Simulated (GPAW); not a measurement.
# Screening of a field by Ga2S2 monolayer, part 2 of 2

How does Ga2S2 monolayer screen a perpendicular field?

GPAW 26.7.0; GPAW, PAW setups; layer in a repeated cell with vacuum, relaxation of atoms and in-plane cell (the session's first sound run).

So far. Step 5 (Field on): The dipole is now -0.0403 e Å, against -7.9e-4 in the run without a field.

## 7. Field on

run.py reads:

```python
import json
import numpy as np
from ase import Atoms
from gpaw import GPAW, PW
from gpaw.external import ConstantElectricField

slab = Atoms(
    ['S', 'Ga', 'Ga', 'S'],
    positions=[
        [-0.00000, 2.10349, 9.00000],
        [0.00000, 0.00000, 10.09491],
        [0.00000, -0.00000, 12.57485],
        [-0.00000, 2.10349, 13.66976]],
    cell=[[3.64336, -0.0, 0.0], [-1.82168, 3.15524, 0.0], [0.0, 0.0, 22.6698]],
    pbc=[True, True, False])

slab.calc = GPAW(mode=PW(400), xc='PBE', kpts={'size': (9, 9, 1), 'gamma': True},
                 occupations={'name': 'fermi-dirac', 'width': 0.05}, nbands='200%',
                 convergence={'density': 1e-05}, maxiter=200,
                 poissonsolver={'dipolelayer': 'xy'},
                 external=ConstantElectricField(0.05, [0, 0, 1]),
                 symmetry={'tolerance': 1e-3}, txt='slab.txt')
result = {}
energy = slab.get_potential_energy()
fermi = slab.calc.get_fermi_level()
v = slab.calc.get_electrostatic_potential().mean((0, 1)) - fermi
n = slab.calc.get_pseudo_density().mean((0, 1))
L = slab.cell[2, 2]
z = np.arange(len(v)) * L / len(v)
low, high = slab.positions[:, 2].min(), slab.positions[:, 2].max()
below, above = np.interp([low - 6.8, high + 6.8], z, v)
slopes = [np.interp(x, z, np.gradient(v, z)) for x in (low - 6.8, high + 6.8)]
eps = np.array([[slab.calc.get_eigenvalues(k, s) for k in range(len(slab.calc.get_ibz_k_points()))]
                for s in range(slab.calc.get_number_of_spins())]) - fermi
top, bottom = eps[eps < 0].max(), eps[eps > 0].min()
dipole = slab.get_dipole_moment()[2]
print(f'energy {energy:.4f} eV, Fermi level {fermi:.4f} eV, dipole {dipole:.5f} e A')
print(f'potential 6.8 A off the faces, from the Fermi level: lower {below:.4f} eV, upper {above:.4f} eV')
print(f'slope of the potential there: lower {slopes[0]:.5f}, upper {slopes[1]:.5f} eV/A')
print(f'nearest levels on the mesh: {top:.4f} and {bottom:.4f} eV')
print('magnetic moment', round(slab.get_magnetic_moment(), 3))
result.update(energy=energy, fermi=fermi, dipole=dipole, below=below, above=above, slopes=slopes, edges=[top, bottom],
              z=z.tolist(), v=v.tolist(), n=n.tolist(), positions=slab.positions.tolist(),
              forces=slab.get_forces(apply_constraint=False).tolist(), moments=slab.get_magnetic_moments().tolist())
json.dump(result, open('result.json', 'w'))
```

Started as:

```
$ OMP_NUM_THREADS=1 OPENBLAS_NUM_THREADS=1 python run.py
```

Elapsed: 59 s, on 1 thread of Arm Neoverse V2, shared host; peak memory 0.29 GiB.

The electrostatic potential energy of an electron (without an applied field's), less the Fermi level, planar mean oscillates, so the rows of the table below give means over windows of 1 Å about each position, cut where the curve ends. Its maxima inside the range that stand out by 2 % of the span (Å: eV): 9.6: -8.61, 11.3: 1.63, 13.1: -8.76. Its minima: 9.1: -15.0, 10.0: -10.8, 12.6: -10.9, 13.6: -15.3.

Table of electrostatic potential energy of an electron (without an applied field's), less the Fermi level, planar mean by z; means over each step:

z (Å), electrostatic potential energy of an electron (without an applied field's), less the Fermi level, planar mean (eV) and a bar from the least value:
```
        0        5.1 ##############################
        1        5.2 ##############################
        2        5.2 ##############################
        3        5.2 ##############################
        4        5.2 ##############################
        5        5.2 ##############################
        6        5.2 ##############################
        7        5.0 ##############################
        8        2.5 #########################
        9      -10.9 
       10       -9.2 ###
       11       -0.4 ####################
       12       -3.6 ##############
       13      -10.3 #
       14       -7.5 ######
       15        3.9 ############################
       16        4.8 #############################
       17        4.8 #############################
       18        4.9 #############################
       19        4.9 #############################
       20        4.9 #############################
       21        4.9 #############################
       22        4.9 #############################
```

## 8. In a field

run.py, as its differences from that of step 7:

```diff
@@ -20,3 +20,3 @@
                  poissonsolver={'dipolelayer': 'xy'},
-                 external=ConstantElectricField(0.05, [0, 0, 1]),
+                 external=ConstantElectricField(0.1, [0, 0, 1]),
                  symmetry={'tolerance': 1e-3}, txt='slab.txt')
```

Wall time 56 s (1 thread); peak memory 0.29 GiB.

The dipole is now 0.0403 e Å, against -7.9e-4 in the run without a field.

## 9. In a field

run.py, as its differences from that of step 8:

```diff
@@ -20,3 +20,3 @@
                  poissonsolver={'dipolelayer': 'xy'},
-                 external=ConstantElectricField(0.1, [0, 0, 1]),
+                 external=ConstantElectricField(0.2, [0, 0, 1]),
                  symmetry={'tolerance': 1e-3}, txt='slab.txt')
```

The job ended after 56 s (1 thread; peak memory 0.29 GiB).

The dipole is now 0.0806 e Å, against -7.9e-4 in the run without a field.

## 10. Field on

run.py, as its differences from that of step 9:

```diff
@@ -20,3 +20,3 @@
                  poissonsolver={'dipolelayer': 'xy'},
-                 external=ConstantElectricField(0.2, [0, 0, 1]),
+                 external=ConstantElectricField(0.3, [0, 0, 1]),
                  symmetry={'tolerance': 1e-3}, txt='slab.txt')
```

Run time: 55 s. Hardware: 1 thread; peak memory 0.29 GiB.

Electrostatic potential energy of an electron (without an applied field's), less the Fermi level, planar mean against z:

z (Å), electrostatic potential energy of an electron (without an applied field's), less the Fermi level, planar mean (eV) and a bar from the least value:
```
      0.0        5.0 #############################
      0.5        6.0 ##############################
      1.0        6.0 ##############################
      1.5        6.0 ##############################
      2.0        6.0 ##############################
      2.5        6.0 ##############################
      3.0        6.0 ##############################
      3.5        6.0 ##############################
      4.0        6.0 ##############################
      4.5        6.0 ##############################
      5.0        6.0 ##############################
      5.5        6.0 ##############################
      6.0        6.0 ##############################
      6.5        5.9 ##############################
      7.0        5.9 ##############################
      7.5        5.5 #############################
      8.0        4.0 ###########################
      8.5       -2.4 ##################
      9.0      -14.3 
      9.5       -8.5 #########
     10.0      -10.4 ######
     10.5       -5.4 #############
     11.0        0.6 ######################
     11.5        1.3 #######################
     12.0       -3.1 #################
     12.5      -10.6 ######
     13.0       -9.3 ########
     13.5      -14.5 
     14.0       -8.3 #########
     14.5        1.1 #######################
     15.0        3.4 ##########################
     15.5        3.9 ###########################
     16.0        4.0 ###########################
     16.5        4.1 ###########################
     17.0        4.1 ###########################
     17.5        4.1 ###########################
     18.0        4.1 ###########################
     18.5        4.1 ###########################
     19.0        4.1 ###########################
     19.5        4.1 ###########################
     20.0        4.1 ###########################
     20.5        4.1 ###########################
     21.0        4.1 ###########################
     21.5        4.1 ###########################
     22.0        4.1 ###########################
     22.5        4.6 ############################
```

The dipole is now 0.121 e Å, against -7.9e-4 in the run without a field.

## 11. The series

The members are put on one axis.

This step: induced dipole against applied field (GPAW 26.7.0).

The dipole along the normal by field:

```
field (V/Å)  dipole along the normal (e·Å)
     -0.200                        -0.0806
     -0.100                        -0.0403
     -0.050                        -0.0201
      0.000                        -7.9e-4
      0.050                         0.0201
      0.100                         0.0403
      0.200                         0.0806
      0.300                          0.121
```

## 12. Results

| Item | Value |
| --- | --- |
| work function, upper and lower face (Fermi level placed in the gap by the smearing) | 5.134 and 5.127 eV |
| ionisation energy from the upper face (highest filled level on the mesh) | 6.28 eV |
| electron affinity from the upper face (lowest empty Kohn-Sham level on the mesh) | 3.94 eV |
| dipole along the normal | -7.9e-4 e Å, near the numerical noise |
| induced dipole per field | 0.403 e Å per V/Å |
| out-of-plane polarisability per area, α/(ε0 A) | 6.34 Å |

In words: The field induces 0.403 e Å per V/Å, a polarisable thickness α/(ε0 A) of 6.34 Å beside 4.67 Å between the outermost nuclei. A perfect conductor would give the distance between its two image planes; a dielectric of thickness t gives t(1 - 1/ε). The levels nearest the Fermi level on the mesh lie 2.34 eV apart, so the slab is gapped there: the smearing puts the Fermi level inside the gap, and from either face the ionisation energy is the work function plus 1.2 eV. Both are Kohn-Sham levels on the mesh, and semilocal gaps are too small, so the affinity tends to come out too large and the ionisation energy too small. The induced dipole is linear in the field over this range. The small printed dipole stands for a step of 12 meV from the lower to the upper face, and the probes find 7.3 meV; values this small are near the numerical noise of both. The layer's cell and atoms come from the relaxation; spin-orbit coupling and temperature are left out.

[Logs are printed without paths, hosts, clocks, repeated set-up lines and the standing remarks that a program may print on its own settings, such as how far it seeks lower states.]

[Hosts, paths, dates, database ids (printed as entryN), source tags and the programs' standing remarks are cut or masked in the printed files.]
